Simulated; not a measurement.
# What other settings do to the phonons of Mg3SnO (built on the sites of a database entry of Sr3SnO), part 2 of 2

Which inputs matter for the phonons of Mg3SnO (built on the sites of a database entry of Sr3SnO), and which break the run?

DFT RPBE, scalar-relativistic, plane waves, PAW.

So far, highest frequency on the path or at a solved wavevector (cm⁻¹): step 3 (phonons on a q mesh) 370.

The structure was built from a prototype and need not be the compound's stable phase.

## 4. Test: a path without a q mesh

The change under test: a path without a q mesh. Against the base run the input also has a cap on SCF iterations.

Contents of input.yaml:

```yaml
crystal:
  lattice:
    - [4.4372553971, 0.0, 0.0]
    - [0.0, 4.4372553971, 0.0]
    - [0.0, 0.0, 4.4372553971]
  atoms:
    - { symbol: Mg, position: [0.0, 0.5, 0.5] }
    - { symbol: Mg, position: [0.5, 0.0, 0.5] }
    - { symbol: Mg, position: [0.5, 0.5, 0.0] }
    - { symbol: Sn, position: [0.0, 0.0, 0.0] }
    - { symbol: O, position: [0.5, 0.5, 0.5] }
kpoints:
  mp_grid: { grid: [8, 8, 8] }
hamiltonian:
  xc: rpbe
scf:
  occupations: { method: methfessel_paxton, width: 0.2 }
  max_iter: 90
output:
  eigenvalues: true
phonons:
  method: dfpt
  qpath: { path: [[0, 0, 0], [0.5, 0, 0]], npoints: 10 }
```

Run with:

```console
dft run input.yaml --threads 8 --pin off --max-ram 14336MiB --backend cpu --events-out ev --progress --plain --runs-dir out
```

Numbers of over 12 decimals in the logs are rounded to 6 here.

Log:

```text
Error: invalid value for `phonons.qpath`: set with method: dfpt but no qmesh — the dispersion is interpolated from the force constants that qmesh's solves give; without qmesh the run has at most the zone centre's force constants, and it interpolates nothing from them; set qmesh ([4, 4, 4], say), the mesh of wave vectors that is solved, alongside qpath
```

It took 0.02 s on 8 threads of Intel Xeon Platinum 8375C at 2.90GHz (Ice Lake), shared host; peak memory 0.043 GiB.

The program refused the input before any cycle.

The program's message: “Error: invalid value for `phonons.qpath`: set with method: dfpt but no qmesh — the dispersion is interpolated from the force constants that qmesh's solves give; without qmesh the run has at most the z …”

The fault put into the input: a path without a q mesh.

## 5. Test: first element's mass doubled

The change under test: first element's mass doubled. Force constants stay, and frequencies scale with the masses. Against the base run the input also has a 2×2×2 q mesh.

input.yaml, the sections that differ from step 4:

```yaml
scf:
  occupations: { method: methfessel_paxton, width: 0.2 }
phonons:
  method: dfpt
  qmesh: [2, 2, 2]
  temperatures: { t_max: 1000, t_step: 50 }
  qpath:
    path:
      - [[0.0, 0.0, 0.0], [0.0, 0.5, 0.0], [0.5, 0.5, 0.0], [0.0, 0.0, 0.0], [0.5, 0.5, 0.5], [0.0, 0.5, 0.0]]
      - [[0.5, 0.5, 0.5], [0.5, 0.5, 0.0]]
    npoints: 10
  masses: [{ species: Mg, mass: 48.61 }]
# crystal, kpoints, hamiltonian, output: as in step 4
```

Log:

```text
[...]
Crystal: 5 atoms, lattice volume = 87.366 Å³
Basis set: ecut = 420 eV, 1743 PW (Γ), exchange–correlation on 60×60×60 points (8 copies of the dense FFT grid, shifted against one another)
Bands: 30, of which v1, the nominal top of the filled ones, is band 25 counted from 1 (24 counted from 0)
Symmetry: 48 space group operations
k-points: 35 of 512
[...]
SCF iter   1: F=—  HF=-12384.355209 eV  |F-HF|=—  |Δ(HF+E_count)|=         —  Δρ=5.22e-3  dr2=6.09e-2  ethr=1.77e-3  ⟨swp⟩=6.6  Hψ=4961  notcnv=0
[...]
SCF iter  10: F=-12384.336857 eV  HF=-12384.336857 eV  |F-HF|=1.82e-12  |Δ(HF+E_count)|=  2.00e-11  S|Δr|=    0.00e0  Δρ=4.05e-8  dr2=1.32e-12  ethr=1.00e-12  ⟨swp⟩=8.6  Hψ=5063  notcnv=0
SCF 1 converged in 10 iterations: F = -12384.336857 eV  dr2 = 1.32e-12
[...]
SCF iter   4: F=-12384.336857 eV  HF=-12384.336857 eV  |F-HF|=5.46e-12  |Δ(HF+E_count)|=  1.09e-11  S|Δr|=    0.00e0  Δρ=6.76e-8  dr2=2.35e-12  ethr=1.00e-12  ⟨swp⟩=4.5  Hψ=2724  notcnv=0
SCF 2 converged in 4 iterations: F = -12384.336857 eV  dr2 = 2.35e-12
[...]
SCF converged after 10 iterations
[...]
Free energy (F): -12384.336857 eV
[...]
Internal energy: -12384.337571 eV  (E = F + TS)
E sigma→0 (E₀):  -12384.337036 eV
Entropy (-TS):   0.000714 eV (0.143 meV/atom)
Fermi energy:    9.236050 eV
[...]
--- Band table (eV; the first three rows and the last of 35) ---
  k-point 0: bands = [... 21 lower, 3.7506, 8.8618, 8.8618, 8.8618, 9.8213, 9.8213, 10.6582, 15.1470, ... 1 higher]
  k-point 1: bands = [... 21 lower, 3.7748, 7.7378, 8.8465, 8.8465, 9.9283, 10.3668, 11.6473, 14.3444, ... 1 higher]
  k-point 2: bands = [... 21 lower, 3.8349, 6.3900, 8.8022, 8.8022, 10.2397, 10.9429, 13.5732, 13.5732, ... 1 higher]
  k-point 34: bands = [... 21 lower, 3.3278, 5.9333, 5.9333, 5.9333, 10.7044, 10.7044, 10.7044, 12.7056, ... 1 higher]
[...]
ASR residual: 9.999e-4 → 0.000e0 eV/Å²; symmetrization residual: 5.167e-6 eV/Å²
  ASR residual per site (eV/Å²): 7.67e-4 7.67e-4 7.67e-4 4.11e-5 1.00e-3
[...]
--- Phonons (arbitrary-q DFPT): 4 irreducible q on the 2×2×2 mesh ---
[...]
interpolated dispersion: 62 rows × 15 modes
[...]
```

It took 68 s on 8 threads; peak memory 1.2 GiB; 8.1 min of CPU time.

This step gave:

* highest frequency on the path or at a solved wavevector: 330.8 cm⁻¹
* highest optical mode at the zone centre (no LO-TO term): 258.8 cm⁻¹
* lowest optical zone-centre mode: 120.1 cm⁻¹
* lowest mode on the q mesh (acoustic modes at Γ apart): 59.13 cm⁻¹

Frequencies (cm⁻¹) solved at each irreducible wavevector; negative means imaginary. Frequencies by wavevector, by row:

```
q in reciprocal lattice units  star  mode 1  mode 2  mode 3  mode 4  mode 13  mode 14  mode 15
                        0 0 0     1       0       0       0   120.1    258.8    258.8    258.8
                     0 0 -0.5     3    86.7    86.7    94.6    94.6    280.5    280.5    330.8
                  0 -0.5 -0.5     3    59.1    68.9      77      77    245.2    248.6    248.6
               -0.5 -0.5 -0.5     1      71      71      71   104.4    284.5    284.5    284.5
```

With first element's mass doubled the lowest optical mode at Γ goes from 144.1 to 120.1 cm⁻¹ and the highest from 281.5 to 258.8 cm⁻¹.

## 6. Results

* highest optical mode at the zone centre (no LO-TO term), base: 282 cm⁻¹
* lowest optical zone-centre mode, base: 144 cm⁻¹
* highest optical mode at the zone centre (no LO-TO term), first element's mass doubled: 259 cm⁻¹
* lowest optical zone-centre mode, first element's mass doubled: 120 cm⁻¹

In words: With a path without a q mesh the run was refused at the start: a path without a q mesh. With first element's mass doubled the lowest optical mode at Γ goes from 144.1 to 120.1 cm⁻¹ and the highest from 281.5 to 258.8 cm⁻¹. With no gap, or one that is small against the smearing, the frequencies hang on the k mesh and the smearing, most of all near Kohn anomalies. Spin-orbit coupling is left out, which can matter for the heavy elements here. A phonon run warned that its eigensolver left some bands unconverged in a pass. The starting cell was built on a prototype and not taken from a measurement, so the phase need not exist. These are harmonic frequencies at zero temperature: anharmonic shifts, linewidths and thermal expansion are left out.

[Logs are printed without paths, hosts, clocks, repeated set-up lines and the standing remarks that a program may print on its own settings, such as how far it seeks lower states.]

[Hosts, paths, dates, database ids (printed as entryN), source tags and the programs' standing remarks are cut or masked in the printed files.]
